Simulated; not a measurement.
# A defect in a wire: W wire along [111], 4 atoms a period, vacancy of one W, part 2 of 4

Aim: how much does this defect scatter, and at which energies?

DFT PBE, plane waves, PAW; relaxation of a wire's period (the session's first sound run).

So far. Step 2 (Relaxation of atoms and period): The cell's length comes to 2.682 Å with spin left out.

### Step 3. The wire at its relaxed period

This step: DFT PBE, plane waves, PAW; channels and complex bands of a perfect wire.

At the relaxed period the Bloch states of the perfect wire are found at each energy: those that move forward count the open channels, and those that decay describe how a disturbance dies away inside the wire itself. An energy step of 0.035 eV is under the 0.039 eV that the program asks for its thermal average at 300 K.

Contents of input.yaml:

```yaml
crystal:
  lattice:
    - [9.042, 0.0, 0.0]
    - [0.0, 10.682, 0.0]
    - [0.0, 0.0, 2.68199746]
  atoms:
    - { symbol: W, position: [0.365566213, 0.492111893, 0.040758567] }
    - { symbol: W, position: [0.484779921, 0.687832456, 0.333408889] }
    - { symbol: W, position: [0.515167933, 0.312208851, 0.333257778] }
    - { symbol: W, position: [0.634381641, 0.507929414, 0.6259081] }
kpoints:
  mp_grid: { grid: [1, 1, 30] }
scf:
  occupations: { method: fermi_dirac, width: 0.05 }
hamiltonian:
  xc: pbe
output:
  transmission:
    e_range: [-1.26, 1.26]
    de: 0.035
    kmesh: [1, 1]
    reduced_basis: true
    leads: [[0, 0]]
basis:
  ecutwfc: "350 eV"
```

Launch:

```sh
> dft run input.yaml --threads 4 --pin off --max-ram 16384MiB --backend cpu --events-out ev --progress --plain --runs-dir out
```

Numbers of over 12 decimals in the logs are rounded to 6 here.

Output:

```text
Warning: basis.ecutwfc = 350 eV is below the records' recommended 420 eV, and the density's cutoff is lower with it unless basis.ecutrho_ratio is high enough to keep the records' density cutoff: compare with a run at a higher cutoff
[...]
Crystal: 4 atoms, lattice volume = 259.045 Å³
Basis set: ecut = 350 eV, 3835 PW (Γ)
Bands: 34, of which v1, the nominal top of the filled ones, is band 28 counted from 1 (27 counted from 0)
Symmetry: 2 space group operations
[...]
k-points: 16 of 30
[...]
SCF iter   1: F=—  HF=-41529.343982 eV  |F-HF|=—  |Δ(HF+E_count)|=         —  Δρ=6.42e-3  dr2=1.10e-1  ethr=1.77e-3  ⟨swp⟩=7.6  Hψ=2526  notcnv=0
[...]
SCF iter   9: F=-41529.341539 eV  HF=-41529.341539 eV  |F-HF|=1.94e-8  |Δ(HF+E_count)|=   2.20e-8  Δρ=2.03e-6  dr2=3.23e-8  ethr=1.79e-10  ⟨swp⟩=5.2  Hψ=1479  notcnv=0
SCF 1 converged in 9 iterations: F = -41529.341539 eV  dr2 = 3.23e-8
[...]
transmission: 4 of 24 steps passed
transmission: 8 of 24 steps passed
[...]
transmission: 24 of 24 steps passed
SCF converged after 9 iterations
Free energy (F): -41529.341539 eV
[...]
Internal energy: -41529.303617 eV  (E = F + TS)
E sigma→0 (E₀):  -41529.322578 eV
Entropy (-TS):   -0.037922 eV (-9.481 meV/atom)
Fermi energy:    2.420862 eV
[...]
--- Band table (eV; the first three rows and the last of 16) ---
  k-point 0: bands = [... 24 lower, 0.8787, 1.1908, 1.8920, 2.2435, 2.5986, 3.3299, 3.4578, 3.5455, ... 2 higher]
  k-point 1: bands = [... 24 lower, 0.8636, 1.2008, 1.8384, 2.2707, 2.5374, 3.3032, 3.4316, 3.5258, ... 2 higher]
  k-point 2: bands = [... 24 lower, 0.8828, 1.2244, 1.7096, 2.3262, 2.3735, 3.2174, 3.3676, 3.4573, ... 2 higher]
  k-point 15: bands = [... 24 lower, 2.0257, 2.1197, 2.2112, 3.4214, 3.4432, 3.8295, 4.1277, 4.8335, ... 2 higher]
--- Transmission ---
  basis      : 711 plane waves across, 4 finite elements along
  points     : 1, standing for a mesh of 1 x 1
  filling    : by the input's occupations and mesh, since the crystals that have channels conduct as metals do. If one of these is a semiconductor, that mesh has misplaced its level
  energies   : 73 from -1.260000 to 1.260000 eV about the Fermi level, 0.035000 eV apart; the leads are filled to 0.000000 eV, and channels, transmission and decay are at 0.000000 eV
  crystal 0  : W4, at the sites [0, 0], period 2.6820 Å: whole cells are its period
    offset         : up to 0.0000 Å between an atom of the period and one for which it stands
    filled         : 4.4 meV under the level at which it is neutral
    channels       : 5.000000e0 a spin
    conductance    : 3.9602e14 S/m² at 300 K; may be off by some 0.0 % by where its bands' edges are placed, 0.0 % from the distance to neutral
```

It took 1.9 min on 4 threads of Arm Neoverse V1, shared host; peak memory 1.4 GiB.

This step gave:

* energy at zero smearing: -41529.3226 eV
* channels at the energy nearest the Fermi level, one spin: 5
* conductance of the lead as this run defines it: 4.937 G₀
* band gap: 0 eV

Open channels of the lead, one spin against energy, zero at the Fermi level:

```
energy (eV)  open channels of the lead, one spin
      -1.26                                    3
      -1.19                                    6
      -1.08                                    4
      -1.01                                    2
      -0.91                                    6
      -0.84                                    6
      -0.73                                    6
      -0.67                                    6
      -0.56                                    6
      -0.49                                    5
      -0.39                                    4
      -0.32                                    4
      -0.21                                    5
      -0.14                                    5
      -0.04                                    5
       0.00                                    5
       0.04                                    5
       0.14                                    5
       0.21                                    4
       0.32                                    4
       0.39                                    4
       0.49                                    6
       0.56                                    6
       0.67                                    6
       0.73                                    8
       0.84                                    8
       0.91                                    7
       1.01                                    6
       1.08                                    4
       1.19                                    3
       1.26                                    5
```

The slowest values at each energy, most degenerate partners merged, listed up to 1.5 1/Å. Table of Im kz of the slowest decaying states by energy, zero at the Fermi level:

| energy (eV) | decay 1 (Å⁻¹) | decay 2 (Å⁻¹) | decay 3 (Å⁻¹) | decay 4 (Å⁻¹) |
| --- | --- | --- | --- | --- |
| -1.26 | 0.0425 | 0.0564 | 0.0849 | 0.121 |
| -1.16 | 0.0766 | 0.0776 | 0.0818 | 0.370 |
| -1.05 | 0.0625 | 0.108 | 0.157 | 0.361 |
| -0.94 | 0.113 | 0.181 | 0.347 | 0.370 |
| -0.84 | 0.112 | 0.186 | 0.330 | 0.360 |
| -0.77 | 0.124 | 0.184 | 0.316 | 0.353 |
| -0.67 | 0.144 | 0.177 | 0.288 | 0.341 |
| -0.56 | 0.154 | 0.182 | 0.250 | 0.327 |
| -0.46 | 0.0824 | 0.159 | 0.192 | 0.204 |
| -0.35 | 0.0439 | 0.0900 | 0.110 | 0.159 |
| -0.24 | 0.0961 | 0.102 | 0.154 | 0.272 |
| -0.14 | 0.145 | 0.147 | 0.167 | 0.245 |
| -0.04 | 0.130 | 0.209 | 0.212 | 0.220 |
| 0.00 | 0.125 | 0.199 | 0.202 | 0.234 |
| 0.04 | 0.127 | 0.184 | 0.199 | 0.250 |
| 0.14 | 0.124 | 0.159 | 0.203 | 0.286 |
| 0.24 | 0.0660 | 0.0799 | 0.166 | 0.208 |
| 0.35 | 0.0456 | 0.125 | 0.158 | 0.213 |
| 0.46 | 0.143 | 0.156 | 0.217 | 0.320 |
| 0.56 | 0.120 | 0.179 | 0.218 | 0.312 |
| 0.67 | 0.0774 | 0.199 | 0.218 | 0.301 |
| 0.77 | 0.214 | 0.216 | 0.286 | 0.356 |
| 0.84 | 0.210 | 0.227 | 0.272 | 0.354 |
| 0.94 | 0.0972 | 0.200 | 0.241 | 0.242 |
| 1.05 | 0.0531 | 0.0746 | 0.0859 | 0.178 |
| 1.16 | 0.0988 | 0.113 | 0.147 | 0.150 |
| 1.26 | 0.154 | 0.173 | 0.220 | 0.223 |

By hand: the program gives 3.9602 × 10^14 S/m² over the cell's cross-section of 96.59 Å² = 9.659 × 10^-19 m², so one cell conducts 3.825 × 10^-4 S. Divided by G0 = 2e²/h = 7.748 × 10^-5 S this is 4.94 G0, a resistance of 2.61 kΩ.

At the computed energy nearest the Fermi level there are 5 channels a spin, and the thermal average gives 4.94 G₀.

[end of part 2 of 4]

[Logs are printed without paths, hosts, clocks, repeated set-up lines and the standing remarks that a program may print on its own settings, such as how far it seeks lower states.]

[Hosts, paths, dates, database ids (printed as entryN), source tags and the programs' standing remarks are cut or masked in the printed files.]
